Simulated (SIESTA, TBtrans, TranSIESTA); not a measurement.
**2 layers of 1T-SnS2 between Y(111) leads, the lead typed as fcc: electron transport**

Aim: how much does the transmission of 2 layers of 1T-SnS2 between Y(111) leads, the lead typed as fcc hang on the level of theory, and what does each level cost? The current runs along the third cell vector; the first and last atoms are layers of the leads.

Main program and level: SIESTA 5.4.2, TranSIESTA 5.4.2 and TBtrans 5.4.2; PBE, numerical atomic orbitals (DZP), PseudoDojo norm-conserving files converted to PSML; other levels are named step by step, in the first sound run; inputs show where later runs differ.

Report form: the programs' logs are mostly left out.

## (1) Starting point

The cell holds 18 atoms: 12 Y, 4 S and 2 Sn. Cell: a = 3.578 Å, b = 3.578 Å, c = 45.605 Å, α = 90.0°, β = 90.0°, γ = 60.0°. Regions: left electrode layer, 3 atoms (3 Y); scattering region, 12 atoms (6 Y, 4 S and 2 Sn); right electrode layer, 3 atoms (3 Y). The structure's axis is c.

As a file:

```xyz
18
Lattice="3.5780 0.0000 0.0000 1.7890 3.0986 0.0000 0.0000 0.0000 45.6053" Properties=species:S:1:pos:R:3 pbc="T T T"
Y     0.0000    0.0000    1.4607
Y     1.7890    1.0329    4.3821
Y     3.5780    2.0657    7.3035
Y     0.0000    0.0000   10.2249
Y     1.7890    1.0329   13.1463
Y     3.5780    2.0657   16.0677
S     0.0000    0.0000   18.3677
Sn    1.7890    1.0329   19.8477
S     3.5780    2.0657   21.3277
S     0.0000    0.0000   24.2777
Sn    1.7890    1.0329   25.7577
S     3.5780    2.0657   27.2377
Y     0.0000    0.0000   29.5377
Y     1.7890    1.0329   32.4591
Y     3.5780    2.0657   35.3804
Y     0.0000    0.0000   38.3018
Y     1.7890    1.0329   41.2232
Y     3.5780    2.0657   44.1446
```

## (2) One principal layer of the lead

The half-infinite leads enter through self-energies, which come from the Hamiltonian of one bulk principal layer. This run also gives the lead's Fermi level, to which the junction is matched.

ELEC.fdf

```
SystemLabel ELEC
NumberOfAtoms 3
NumberOfSpecies 3
%block ChemicalSpeciesLabel
  1 39 Y
  2 16 S
  3 50 Sn
%endblock ChemicalSpeciesLabel
LatticeConstant 1.0 Ang
%block LatticeVectors
  3.577960 0.000000 0.000000
  1.788980 3.098605 0.000000
  0.000000 0.000000 8.764177
%endblock LatticeVectors
AtomicCoordinatesFormat Ang
%block AtomicCoordinatesAndAtomicSpecies
  0.000000 0.000000 1.460696 1
  1.788980 1.032868 4.382089 1
  3.577960 2.065736 7.303481 1
%endblock AtomicCoordinatesAndAtomicSpecies
XC.Functional GGA
XC.Authors PBE
PAO.BasisSize DZP
PAO.EnergyShift 0.01 Ry
PAO.SplitNorm 0.15
Mesh.Cutoff 250 Ry
ElectronicTemperature 300 K
Spin non-polarized
MaxSCFIterations 200
SCF.MustConverge true
SCF.DM.Tolerance 0.0001
SCF.H.Tolerance 0.001 eV
SCF.Mixer.Method Pulay
SCF.Mixer.Weight 0.05
SCF.Mixer.History 10
WriteMullikenPop 1
%block kgrid.MonkhorstPack
  8 0 0 0.0
  0 8 0 0.0
  0 0 12 0.0
%endblock kgrid.MonkhorstPack
Diag.ParallelOverK true
TS.HS.Save true
TS.DE.Save true
```

On the command line:

```console
$ OMP_NUM_THREADS=1 mpirun -n 2 siesta ELEC.fdf > dzp.lead.out
```

Run time: 21 s. Hardware: 2 MPI ranks of Arm Neoverse N1, shared host; peak memory 0.41 GiB.

This step gave:

| Property | Result |
| --- | --- |
| free energy | -3328.6470 eV |
| Fermi energy | -4.497 eV |
| orbitals | 57 |
| largest coupling past the next principal layer | 0 eV |

SIESTA lists orbital radii in bohr. The longest on the lead's atoms, 8.24 bohr, is 4.36 Å, so two such orbitals overlap up to 8.73 Å; the nearest atoms of layers two apart are 11.87 Å apart. The projectors of the pseudopotentials let the Hamiltonian reach a little farther than the overlap.

The open system couples each principal layer to its neighbours alone. The stored Hamiltonian has no element past the next layer.

## (3) Self-consistent junction, 0 V, case PBE, DZP

This step: PBE, numerical atomic orbitals (DZP), PseudoDojo norm-conserving files converted to PSML; open system by non-equilibrium Green functions (TranSIESTA 5.4.2).

Now the junction itself. A periodic cycle gives a start, then the density is found from Green functions with open boundaries, summed on a complex contour that starts below the deepest valence shell.

DEV.fdf

```
SystemLabel DEV
NumberOfAtoms 18
NumberOfSpecies 3
%block ChemicalSpeciesLabel
  1 39 Y
  2 16 S
  3 50 Sn
%endblock ChemicalSpeciesLabel
LatticeConstant 1.0 Ang
%block LatticeVectors
  3.577960 0.000000 0.000000
  1.788980 3.098605 0.000000
  0.000000 0.000000 45.605316
%endblock LatticeVectors
AtomicCoordinatesFormat Ang
%block AtomicCoordinatesAndAtomicSpecies
  0.000000 0.000000 1.460696 1
  1.788980 1.032868 4.382089 1
  3.577960 2.065736 7.303481 1
  0.000000 0.000000 10.224873 1
  1.788980 1.032868 13.146266 1
  3.577960 2.065736 16.067658 1
  0.000000 0.000000 18.367658 2
  1.788980 1.032868 19.847658 3
  3.577960 2.065736 21.327658 2
  0.000000 0.000000 24.277658 2
  1.788980 1.032868 25.757658 3
  3.577960 2.065736 27.237658 2
  0.000000 0.000000 29.537658 1
  1.788980 1.032868 32.459050 1
  3.577960 2.065736 35.380443 1
  0.000000 0.000000 38.301835 1
  1.788980 1.032868 41.223227 1
  3.577960 2.065736 44.144620 1
%endblock AtomicCoordinatesAndAtomicSpecies
XC.Functional GGA
XC.Authors PBE
PAO.BasisSize DZP
PAO.EnergyShift 0.01 Ry
PAO.SplitNorm 0.15
Mesh.Cutoff 250 Ry
ElectronicTemperature 300 K
Spin non-polarized
MaxSCFIterations 200
SCF.MustConverge true
SCF.DM.Tolerance 0.002
SCF.H.Tolerance 0.03 eV
TS.SCF.DM.Tolerance 0.0001
TS.SCF.H.Tolerance 2.205e-04 Ry
SCF.Mixer.Method Pulay
SCF.Mixer.Weight 0.05
SCF.Mixer.History 10
WriteMullikenPop 1
%block kgrid.MonkhorstPack
  8 0 0 0.0
  0 8 0 0.0
  0 0 2 0.0
%endblock kgrid.MonkhorstPack
%block TS.Elecs
  Left
  Right
%endblock TS.Elecs
%block TS.Elec.Left
  HS ELEC.TSHS
  DM-init bulk
  chemical-potential Left
  semi-inf-direction -A3
  electrode-position 1
  bulk true
  Eta 0.0001 eV
  Out-of-core true
  tbt.Out-of-core false
%endblock TS.Elec.Left
%block TS.Elec.Right
  HS ELEC.TSHS
  DM-init bulk
  chemical-potential Right
  semi-inf-direction +A3
  electrode-position end -1
  bulk true
  Eta 0.0001 eV
  Out-of-core true
  tbt.Out-of-core false
%endblock TS.Elec.Right
%block TS.ChemPots
  Left
  Right
%endblock TS.ChemPots
%block TS.ChemPot.Left
  mu V/2
  contour.eq
    begin
      C-Left
      T-Left
    end
%endblock TS.ChemPot.Left
%block TS.Contour.C-Left
  part circle
  from -70.0 eV + V/2 to -10 kT + V/2
  points 40
  method g-legendre
%endblock TS.Contour.C-Left
%block TS.Contour.T-Left
  part tail
  from prev to inf
  points 10
  method g-fermi
%endblock TS.Contour.T-Left
%block TS.ChemPot.Right
  mu -V/2
  contour.eq
    begin
      C-Right
      T-Right
    end
%endblock TS.ChemPot.Right
%block TS.Contour.C-Right
  part circle
  from -70.0 eV - V/2 to -10 kT - V/2
  points 40
  method g-legendre
%endblock TS.Contour.C-Right
%block TS.Contour.T-Right
  part tail
  from prev to inf
  points 10
  method g-fermi
%endblock TS.Contour.T-Right
TS.Elecs.Neglect.Principal true
TS.Contours.Eq.Pole 2.5 eV
%block TS.Contours.nEq
  neq
%endblock TS.Contours.nEq
%block TS.Contour.nEq.neq
  part line
  from -|V|/2 - 5 kT to |V|/2 + 5 kT
  delta 0.02 eV
  method mid-rule
%endblock TS.Contour.nEq.neq
Diag.ParallelOverK true
SaveElectrostaticPotential true
DM.UseSaveDM true
SolutionMethod transiesta
TS.Voltage 0 eV
TS.SCF.dQ.Converge false
TS.Contours.nEq.Eta 0.005 eV
```

On the command line:

```console
$ OMP_NUM_THREADS=1 mpirun -n 2 siesta DEV.fdf > dzp.scf0.out
```

Wall time 13 min (2 MPI ranks); peak memory 0.69 GiB.

Numbers from this step:

- orbitals: 316
- excess charge of the open region: 6.98e-4 e

The open region is not held to a fixed charge; it ends 7.0e-4 electron over neutrality, which is small. The largest force on an atom between the electrode layers and over 3 Å from them is 3.4 eV/Å, so this geometry lies far from its minimum at this level.

## (4) T(E) at 0 V, case PBE, DZP

This step: PBE, numerical atomic orbitals (DZP), PseudoDojo norm-conserving files converted to PSML; open system by non-equilibrium Green functions (TBtrans 5.4.2).

T(E) comes from the Green function of the saved Hamiltonian with both leads attached, energy by energy.

TBT.fdf

```
TS.Voltage 0 eV
%block TBT.k
  14 0 0 0.0
  0 14 0 0.0
  0 0 1 0.0
%endblock TBT.k
%block TBT.Contour.line
  from -1.02 eV to 1.02 eV
  delta 0.04 eV
  method mid-rule
%endblock TBT.Contour.line
TBT.T.Bulk true
TBT.DOS.Gf true
TBT.T.Eig 0
TBT.Elecs.Eta 0.0001 eV
%include DEV.fdf
```

On the command line:

```console
$ OMP_NUM_THREADS=1 mpirun -n 2 tbtrans TBT.fdf > dzp.tbt0.out
```

It took 96 s on 2 MPI ranks; peak memory 0.16 GiB.

This step gave:

| Property | Result |
| --- | --- |
| transmission at the Fermi level | 0.1398 |
| open channels of the lead | 1.055 |
| conductance | 0.1366 G₀ |
| conductance per area | 9.55e13 S/m² |

One spin. The transmission by energy, zero at the Fermi level:

energy (eV), transmission and a bar:
```
   -1.000      0.032 #####
   -0.960      0.016 ##
   -0.880      0.011 #
   -0.840      0.011 #
   -0.800      0.012 ##
   -0.720      0.016 ##
   -0.680      0.014 ##
   -0.640      0.012 ##
   -0.560      0.001 
   -0.520      0.003 
   -0.440      0.043 ######
   -0.400      0.061 #########
   -0.360      0.135 ####################
   -0.280      0.094 ##############
   -0.240      0.111 #################
   -0.200      0.090 #############
   -0.160      0.153 #######################
   -0.120      0.111 #################
   -0.080      0.113 #################
   -0.040      0.112 #################
    0.000      0.140 #####################
    0.040      0.174 ##########################
    0.080      0.128 ###################
    0.120      0.109 ################
    0.200      0.082 ############
    0.240      0.200 ##############################
    0.280      0.112 #################
    0.360      0.096 ##############
    0.400      0.105 ################
    0.440      0.108 ################
    0.520      0.093 ##############
    0.560      0.095 ##############
    0.640      0.081 ############
    0.680      0.088 #############
    0.720      0.100 ###############
    0.800      0.095 ##############
    0.840      0.065 ##########
    0.880      0.072 ###########
    0.960      0.069 ##########
    1.000      0.053 ########
```

At the mean Fermi level; k in fractions of b1, b2. Transmission by k, the first 40 of 100 rows:

```csv
k1,k2,weight,t
-0.4286,3.74e-17,0.0102,0.001735
-0.3571,2.96e-17,0.0102,7.31e-5
-0.2857,2.18e-17,0.0102,0.3924
-0.2143,1.87e-17,0.0102,0.00214
-0.1429,1.09e-17,0.0102,1.02e-13
-0.07143,5.45e-18,0.0102,9.05e-15
0,0,0.005102,1.35e-14
0.5,-3.57e-17,0.005102,0.003932
-0.4286,0.07143,0.0102,0.003188
-0.3571,0.07143,0.0102,0.0758
-0.2857,0.07143,0.0102,0.2649
-0.2143,0.07143,0.0102,0.001123
-0.1429,0.07143,0.0102,6.10e-5
-0.07143,0.07143,0.0102,1.63e-14
0,0.07143,0.0102,9.05e-15
0.07143,0.07143,0.0102,9.05e-15
0.1429,0.07143,0.0102,1.63e-14
0.2143,0.07143,0.0102,6.10e-5
0.2857,0.07143,0.0102,0.001124
0.3571,0.07143,0.0102,0.2652
0.4286,0.07143,0.0102,0.07569
0.5,0.07143,0.0102,0.003188
-0.4286,0.1429,0.0102,0.3792
-0.3571,0.1429,0.0102,0.08853
-0.2857,0.1429,0.0102,0.02181
-0.2143,0.1429,0.0102,0.004741
-0.1429,0.1429,0.0102,1.76e-6
-0.07143,0.1429,0.0102,6.10e-5
0,0.1429,0.0102,1.02e-13
0.07143,0.1429,0.0102,1.63e-14
0.1429,0.1429,0.0102,1.02e-13
0.2143,0.1429,0.0102,6.09e-5
0.2857,0.1429,0.0102,1.76e-6
0.3571,0.1429,0.0102,0.004749
0.4286,0.1429,0.0102,0.02181
0.5,0.1429,0.0102,0.08855
-0.4286,0.2143,0.0102,0.9938
-0.3571,0.2143,0.0102,0.9944
-0.2857,0.2143,0.0102,0.2429
-0.2143,0.2143,0.0102,0.03093
```

Mulliken DOS an atom, one spin over height of the atomic layer and energy from the Fermi level.

Ten even steps from '_' (0.02 states/eV) to '@' (1.28 states/eV), each cell a mean:
```
++**==____________==**++
****++____________++****
****==__..____..__==****
****==____________==****
**++--____________--++**
**==--____________--==**
%%++++____________++++%%
##**==............==**##
##@@@@::==----==::@@@@##
++****............****++
++####............####++
--++++__........__++++--
====**............**====
++++**..::....::..**++++
******..::....::..******
++**==____________==**++
----..____________..----
==--::____________::--==
++++--____________--++++
====--____________--====
::--::____________::--::
--==--____________--==--
```
Columns: height of the atomic layer (Å) from 10.2 to 35.4 (not evenly spaced); rows upwards: energy from the Fermi level (eV) from -1 to 1.

One spin. Open channels of the lead against energy, zero at the Fermi level:

```csv
energy (eV),open channels of the lead
-1.000,0.856
-0.920,0.673
-0.800,0.749
-0.720,0.718
-0.600,0.688
-0.520,0.413
-0.440,0.748
-0.320,1.02
-0.240,1.09
-0.160,0.994
-0.040,0.994
0.000,1.05
0.040,1.12
0.160,0.780
0.240,0.994
0.320,0.993
0.440,1.27
0.520,1.13
0.600,1.13
0.720,1.32
0.800,1.23
0.920,1.32
1.000,1.23
```

One spin; device region. The density of states, device by energy, zero at the Fermi level; read off at these points:

```
energy (eV)  density of states, device (states/eV)
     -1.000                                   3.56
     -0.960                                   2.85
     -0.880                                   2.39
     -0.840                                   2.42
     -0.800                                   3.12
     -0.720                                   4.32
     -0.680                                   3.58
     -0.640                                   3.30
     -0.560                                   1.99
     -0.520                                   2.09
     -0.440                                   4.69
     -0.400                                   4.80
     -0.360                                   5.03
     -0.280                                   11.0
     -0.240                                   5.65
     -0.200                                   4.64
     -0.160                                   6.50
     -0.120                                   4.23
     -0.080                                   4.14
     -0.040                                   4.33
      0.000                                   6.84
      0.040                                   7.23
      0.080                                   5.98
      0.120                                   6.35
      0.200                                   5.17
      0.240                                   15.3
      0.280                                   5.30
      0.320                                   7.19
      0.360                                   4.56
      0.400                                   5.78
      0.440                                   5.71
      0.520                                   4.35
      0.560                                   4.40
      0.640                                   4.86
      0.680                                   4.92
      0.720                                   5.19
      0.800                                   5.65
      0.840                                   5.29
      0.880                                   5.32
      0.960                                   5.09
      1.000                                   4.52
```

The conductance is 0.137 G0. By hand: With G0 = 2e²/h = 77.48 µS, G = 0.137 × 77.48 µS = 10.6 µS, a resistance of 94.4 kΩ a cell. Per area that is a resistance of 0.0105 Ω µm², or 9.10 fΩ m² once the contact resistance of the lead's 1.046 channels (thermal mean) is taken off.

## (5) The junction at zero bias, case periodic cell

This step: PBE, numerical atomic orbitals (DZP), PseudoDojo norm-conserving files converted to PSML; periodic run of the junction (SIESTA 5.4.2).

Changed here: periodic cell. A periodic run needs no contour and no self-energies in its cycle; at zero bias it agrees with the open one where the leads screen well.

DEV.fdf, as its differences from that of step 3:

```diff
@@ -45,6 +45,4 @@
 SCF.MustConverge true
-SCF.DM.Tolerance 0.002
-SCF.H.Tolerance 0.03 eV
-TS.SCF.DM.Tolerance 0.0001
-TS.SCF.H.Tolerance 2.205e-04 Ry
+SCF.DM.Tolerance 0.0001
+SCF.H.Tolerance 0.001 eV
 SCF.Mixer.Method Pulay
@@ -142,5 +140,3 @@
 DM.UseSaveDM true
-SolutionMethod transiesta
-TS.Voltage 0 eV
-TS.SCF.dQ.Converge false
-TS.Contours.nEq.Eta 0.005 eV
+SolutionMethod diagon
+TS.HS.Save true
```

On the command line:

```console
$ OMP_NUM_THREADS=1 mpirun -n 2 siesta DEV.fdf > periodic.scf0.out
```

The job ended after 7.7 min (2 MPI ranks; peak memory 0.69 GiB).

Counted from each run's Fermi level, the end layer's on-site energies lie 0.0054 eV from those of the bulk electrode, a small step on average. The largest force on an atom between the electrode layers is 3.4 eV/Å, so this geometry lies far from its minimum at this level.

## (6) Transmission at zero bias, case periodic cell

This step: PBE, numerical atomic orbitals (DZP), PseudoDojo norm-conserving files converted to PSML; Hamiltonian of the periodic cell between leads' self-energies (TBtrans 5.4.2).

TBT.fdf, as its differences from that of step 4:

```diff
@@ -1,2 +1,3 @@
 TS.Voltage 0 eV
+TBT.HS DEV.TSHS
 %block TBT.k
```

On the command line:

```console
$ OMP_NUM_THREADS=1 mpirun -n 2 tbtrans TBT.fdf > periodic.tbt0.out
```

Elapsed: 99 s, on 2 MPI ranks; peak memory 0.19 GiB.

One spin. Table of transmission by energy, zero at the Fermi level:

energy (eV), transmission and a bar:
```
   -1.000      0.032 ####
   -0.920      0.012 #
   -0.880      0.011 #
   -0.800      0.012 #
   -0.720      0.016 ##
   -0.640      0.012 #
   -0.600      0.012 #
   -0.520      0.003 
   -0.440      0.043 ######
   -0.360      0.135 ###################
   -0.320      0.089 #############
   -0.240      0.112 ################
   -0.160      0.152 ######################
   -0.120      0.111 ################
   -0.040      0.113 ################
    0.000      0.141 ####################
    0.040      0.174 #########################
    0.120      0.109 ###############
    0.160      0.079 ###########
    0.240      0.209 ##############################
    0.320      0.124 ##################
    0.360      0.096 ##############
    0.440      0.108 ###############
    0.520      0.093 #############
    0.600      0.090 #############
    0.640      0.081 ###########
    0.720      0.100 ##############
    0.800      0.094 #############
    0.880      0.072 ##########
    0.920      0.086 ############
    1.000      0.053 #######
```

The conductance is 0.137 G0, within 0.5 % of that of the case PBE, DZP. Per area that is a resistance of 0.0105 Ω µm², or 9.08 fΩ m² once the contact resistance of the lead's 1.046 channels (thermal mean) is taken off.

## (7) Self-consistent junction, 0 V, case basis SZ

This step: PBE, numerical atomic orbitals (SZ), PseudoDojo norm-conserving files converted to PSML; open system by non-equilibrium Green functions (TranSIESTA 5.4.2).

Changed here: basis SZ. A smaller basis is cheaper as a rule and a larger one more complete; the conductance shows what that is worth. The electrode was run again at this level first.

DEV.fdf, as its differences from that of step 5:

```diff
@@ -37,3 +37,3 @@
 XC.Authors PBE
-PAO.BasisSize DZP
+PAO.BasisSize SZ
 PAO.EnergyShift 0.01 Ry
@@ -45,4 +45,6 @@
 SCF.MustConverge true
-SCF.DM.Tolerance 0.0001
-SCF.H.Tolerance 0.001 eV
+SCF.DM.Tolerance 0.002
+SCF.H.Tolerance 0.03 eV
+TS.SCF.DM.Tolerance 0.0001
+TS.SCF.H.Tolerance 2.205e-04 Ry
 SCF.Mixer.Method Pulay
@@ -140,3 +142,5 @@
 DM.UseSaveDM true
-SolutionMethod diagon
-TS.HS.Save true
+SolutionMethod transiesta
+TS.Voltage 0 eV
+TS.SCF.dQ.Converge false
+TS.Contours.nEq.Eta 0.005 eV
```

On the command line:

```console
$ OMP_NUM_THREADS=1 mpirun -n 2 siesta DEV.fdf > sz.scf0.out
```

It took 1.7 min on 2 MPI ranks; peak memory 0.48 GiB.

The open region is not held to a fixed charge; it ends 9.1e-4 electron over neutrality, which is small. The largest force on an atom between the electrode layers and over 3 Å from them is 4.8 eV/Å, so this geometry lies far from its minimum at this level.

## (8) T(E) at 0 V, case basis SZ

This step: PBE, numerical atomic orbitals (SZ), PseudoDojo norm-conserving files converted to PSML; open system by non-equilibrium Green functions (TBtrans 5.4.2).

TBT.fdf, as its differences from that of step 6:

```diff
@@ -1,3 +1,2 @@
 TS.Voltage 0 eV
-TBT.HS DEV.TSHS
 %block TBT.k
```

On the command line:

```console
$ OMP_NUM_THREADS=1 mpirun -n 2 tbtrans TBT.fdf > sz.tbt0.out
```

Elapsed: 20 s, on 2 MPI ranks; peak memory 0.19 GiB.

One spin. Transmission against energy, zero at the Fermi level:

| energy (eV) | transmission |
| --- | --- |
| -1.000 | 0.00775 |
| -0.920 | 0.00574 |
| -0.880 | 0.00230 |
| -0.800 | 0.00183 |
| -0.720 | 0.00195 |
| -0.640 | 0.00238 |
| -0.600 | 0.00286 |
| -0.520 | 0.00705 |
| -0.440 | 0.0392 |
| -0.360 | 0.0417 |
| -0.320 | 0.0785 |
| -0.240 | 0.182 |
| -0.160 | 0.177 |
| -0.120 | 0.247 |
| -0.040 | 0.188 |
| 0.000 | 0.187 |
| 0.040 | 0.168 |
| 0.120 | 0.242 |
| 0.160 | 0.250 |
| 0.240 | 0.141 |
| 0.320 | 0.141 |
| 0.360 | 0.165 |
| 0.400 | 0.197 |
| 0.440 | 0.188 |
| 0.520 | 0.134 |
| 0.600 | 0.0881 |
| 0.640 | 0.0774 |
| 0.720 | 0.0578 |
| 0.800 | 0.0503 |
| 0.880 | 0.0238 |
| 0.920 | 0.0164 |
| 1.000 | 0.0102 |

The conductance is 0.187 G0, 37 % over that of the case PBE, DZP. Per area that is a resistance of 0.00766 Ω µm², or 6.41 fΩ m² once the contact resistance of the lead's 1.145 channels (thermal mean) is taken off.

[end of part 1 of 2]

[Logs are printed without paths, hosts, clocks, repeated set-up lines and the standing remarks that a program may print on its own settings, such as how far it seeks lower states.]

[Hosts, paths, dates, database ids (printed as entryN), source tags and the programs' standing remarks are cut or masked in the printed files.]
